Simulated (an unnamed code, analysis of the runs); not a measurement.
# Scatterers in a linear V-Y chain, part 2 of 2

Which defect blocks the current most, and in which spin?

unnamed code; DFT PBE, plane waves, PAW; relaxation of a chain's period (the session's first sound run).

So far, conductance of the junction (G₀): step 5 (the open system, defect abrupt collinear domain wall) 0.00306.

In doubt: warnings of the run leave room for a lower electronic state, so energies may not be the lowest and differences between runs may mislead.

## (6) Transmission, defect one atom moved sideways, not relaxed (continued)

Projected DOS an atom over height of the atomic layer and energy from the Fermi level. Layers: V Y V Y V Y V Y V Y V Y (hydrogen named only where alone); broadened by a Gaussian of 0.15 eV, since few k-points sample the long cell.

Values in states/eV, 22 rows by 12 columns, each cell a mean:
```
0.70 3.06 0.64 2.94 0.63 1.32 0.54 1.32 0.63 2.94 0.64 3.06
0.54 4.56 0.58 4.70 0.56 4.64 0.59 4.64 0.56 4.70 0.58 4.56
0.54 3.19 0.58 3.17 0.68 5.65 0.88 5.65 0.68 3.17 0.58 3.19
1.39 3.82 1.21 3.63 1.61 6.07 1.18 6.07 1.61 3.63 1.21 3.82
1.58 3.69 1.69 3.63 1.76 4.93 1.33 4.93 1.76 3.63 1.69 3.69
1.44 1.75 1.47 2.12 1.18 2.27 1.44 2.27 1.18 2.12 1.47 1.75
3.61 1.59 3.49 1.69 3.10 1.24 2.37 1.24 3.10 1.69 3.49 1.59
3.65 1.49 3.72 1.48 4.12 1.33 4.72 1.33 4.12 1.48 3.72 1.49
2.09 0.95 2.05 1.02 1.87 1.39 4.86 1.39 1.87 1.02 2.05 0.95
2.31 1.12 2.44 0.96 1.96 1.54 2.86 1.54 1.96 0.96 2.44 1.12
2.50 1.63 2.51 1.50 3.09 1.61 1.43 1.61 3.09 1.50 2.51 1.63
2.14 1.63 2.05 1.80 2.37 1.22 0.78 1.22 2.37 1.80 2.05 1.63
0.98 0.96 0.99 1.01 0.90 0.82 0.61 0.82 0.90 1.01 0.99 0.96
0.50 0.51 0.50 0.56 0.48 0.54 0.52 0.54 0.48 0.56 0.50 0.51
0.24 0.21 0.23 0.22 0.22 0.23 0.32 0.23 0.22 0.22 0.23 0.21
0.20 0.18 0.19 0.19 0.17 0.22 0.32 0.22 0.17 0.19 0.19 0.18
0.15 0.24 0.25 0.16 0.19 0.30 0.31 0.30 0.19 0.16 0.25 0.24
0.27 0.28 0.20 0.21 0.29 0.38 0.32 0.38 0.29 0.21 0.20 0.28
0.33 0.36 0.30 0.45 0.44 0.43 0.28 0.43 0.44 0.45 0.30 0.36
0.34 0.43 0.38 0.46 0.33 0.26 0.14 0.26 0.33 0.46 0.38 0.43
0.10 0.12 0.09 0.09 0.06 0.04 0.02 0.04 0.06 0.09 0.09 0.12
0.00 0.00 0.00 0.00 0.00 0.00 0.00 0.00 0.00 0.00 0.00 0.00
```
Columns: height of the atomic layer (Å) from 0 to 31.2; rows upwards: energy from the Fermi level (eV) from -3.98 to 1.47.

Site moment by atom:

| atom | site moment (μB) |
| --- | --- |
| V1 | 3.28 |
| Y2 | 0.64 |
| V3 | 3.27 |
| Y4 | 0.64 |
| V5 | 3.27 |
| Y6 | 0.60 |
| V7 | 3.44 |
| Y8 | 0.60 |
| V9 | 3.27 |
| Y10 | 0.64 |
| V11 | 3.27 |
| Y12 | 0.64 |

The conductance is 0.600 G₀, with 3 spin-up and 0 spin-down channels open in the lead. The lead's Hamiltonian steps by 14.9 meV, which the program lets pass, though it counts in the error estimate.

## (7) Landauer integrals

This step: Landauer integrals over the computed T(E), interpolated linearly between its energies (analysis of the runs above).

Conductance and thermopower are moments of T(E) over the thermal window; sliding the window along E stands for a gate that leaves T(E) rigid.

This step gave:

| Quantity | Value |
| --- | --- |
| conductance at 300 K, interpolated from T(E) | 0.6000 G₀ |
| thermopower at 300 K | -3.076 μV/K |
| Lorenz number over L0 | 1.079 |
| spin polarisation of the transmission | 100 % |

T(E) held rigid; rough near sharp steps of T(E). Table of conductance at 300 K by shift of the leads' level:

shift of the leads' level (eV), conductance at 300 K (G₀) and a bar from the least value:
```
     -1.6       0.70 #########
     -1.4       0.86 ##############
     -1.2       1.14 ########################
     -1.0       1.33 ##############################
     -0.8       1.26 ###########################
     -0.6       0.87 ###############
     -0.4       0.72 #########
     -0.2       0.70 #########
      0.0       0.60 #####
      0.2       1.06 #####################
      0.4       1.07 #####################
      0.6       1.05 ####################
      0.8       1.15 ########################
      1.0       0.50 ##
      1.2       0.65 #######
      1.4       0.59 #####
      1.6       0.44
```

T(E) held rigid; rough near sharp steps of T(E). Thermopower at 300 K against shift of the leads' level:

| shift of the leads' level (eV) | thermopower at 300 K (μV/K) |
| --- | --- |
| -1.65 | 19.9 |
| -1.55 | 20.3 |
| -1.40 | -33.0 |
| -1.30 | -5.82 |
| -1.20 | -6.59 |
| -1.10 | -5.53 |
| -0.95 | -3.35 |
| -0.85 | 7.16 |
| -0.75 | 31.5 |
| -0.65 | -5.18 |
| -0.50 | 19.9 |
| -0.40 | 17.5 |
| -0.30 | -2.51 |
| -0.15 | 9.49 |
| -0.05 | 1.90 |
| 0.05 | -15.0 |
| 0.15 | -25.4 |
| 0.30 | 4.51 |
| 0.40 | -22.6 |
| 0.50 | -7.79 |
| 0.65 | 1.96 |
| 0.75 | -11.8 |
| 0.85 | 27.3 |
| 0.95 | 35.6 |
| 1.10 | -12.7 |
| 1.20 | 6.90 |
| 1.30 | 4.22 |
| 1.40 | 8.69 |
| 1.55 | 14.4 |
| 1.65 | -34.5 |

The two levels move by half the bias each and T(E) is held rigid. The current from the zero-bias T(E) by bias:

| bias (V) | current from the zero-bias T(E) (μA) |
| --- | --- |
| 0.000 | 0 |
| 0.100 | 4.68 |
| 0.200 | 9.64 |
| 0.300 | 15.3 |
| 0.400 | 21.8 |
| 0.500 | 28.8 |
| 0.600 | 35.8 |
| 0.700 | 42.6 |
| 0.800 | 49.3 |
| 0.900 | 57.1 |
| 1.000 | 67.0 |
| 1.100 | 77.9 |
| 1.200 | 87.0 |
| 1.300 | 93.4 |
| 1.400 | 99.6 |
| 1.500 | 107 |
| 1.600 | 116 |
| 1.700 | 125 |
| 1.800 | 134 |
| 1.900 | 142 |
| 2.000 | 149 |

By hand, Mott's formula: S = −(π²k²T/3e) d ln T/dE, and π²k²T/3e = 7.33 μV/K × eV at 300 K. The computed T is 1.20 at -0.075 eV and 1.19 at +0.065 eV (both spins added), so d ln T/dE ≈ -0.0834 per eV and S ≈ 0.611 μV/K, against -3.08 from the integrals. The signs differ: ln T is not straight over the thermal window, so the sign is not firm.

The thermopower is -3.08 μV/K. The Lorenz ratio is 1.08, where the Wiedemann-Franz law gives 1. Moving the level by up to 0.1 eV either way gives -31 to 5.6 μV/K.

## (8) Outcome

- conductance of the perfect wire: 1.51 G₀
- conductance, abrupt collinear domain wall: 0.00306 G₀ (one error term of 2030 %, so a rough value at best)
- conductance, one atom moved sideways, not relaxed: 0.600 G₀
- thermopower, one atom moved sideways, not relaxed: -3.08 μV/K
- spin polarisation of T at the Fermi level, one atom moved sideways, not relaxed: 100 %

What this shows: The lowest conductance comes with abrupt collinear domain wall (0.00306 G₀) and the highest with one atom moved sideways, not relaxed (0.600 G₀). With abrupt collinear domain wall, 0 % of the conductance of that run's own lead (1.51 G₀) is left, so it blocks most of the current. A plain interpolation of the computed T(E) gives 0.00226 G₀ for that run; the program's 0.00306 G₀ comes from its own average, which also places band edges between the computed energies. With one atom moved sideways, not relaxed, 40 % of the conductance of that run's own lead (1.51 G₀) is left. Transport is coherent and elastic here: the atoms are frozen, so scattering by vibrations plays no part. Spin-orbit coupling is left out, which matters for the bands of heavy atoms. No search over magnetic orders was made; another may lie lower. In 1 run the program finds the step of the lead's Hamiltonian too large, so longer leads may change the transmission. One term of the program's error estimate for a conductance, of a junction or of the perfect wire, exceeds 1000 % in this session. The program warns that another magnetic order came up in at least one run, so relaxation and transmission may not share one magnetic state, and it may not be the lowest.

The run (unnamed code, SCF, transmission and DOS, PBE, spin-polarised, YV, 12 atoms, k-mesh 1×1×4, cutoff 420 eV) took 2.6 min on 4 threads of Arm Neoverse V2, shared host.

[Logs are printed without paths, hosts, clocks, repeated set-up lines and the standing remarks that a program may print on its own settings, such as how far it seeks lower states.]

[Hosts, paths, dates, database ids (printed as entryN), source tags and the programs' standing remarks are cut or masked in the printed files.]
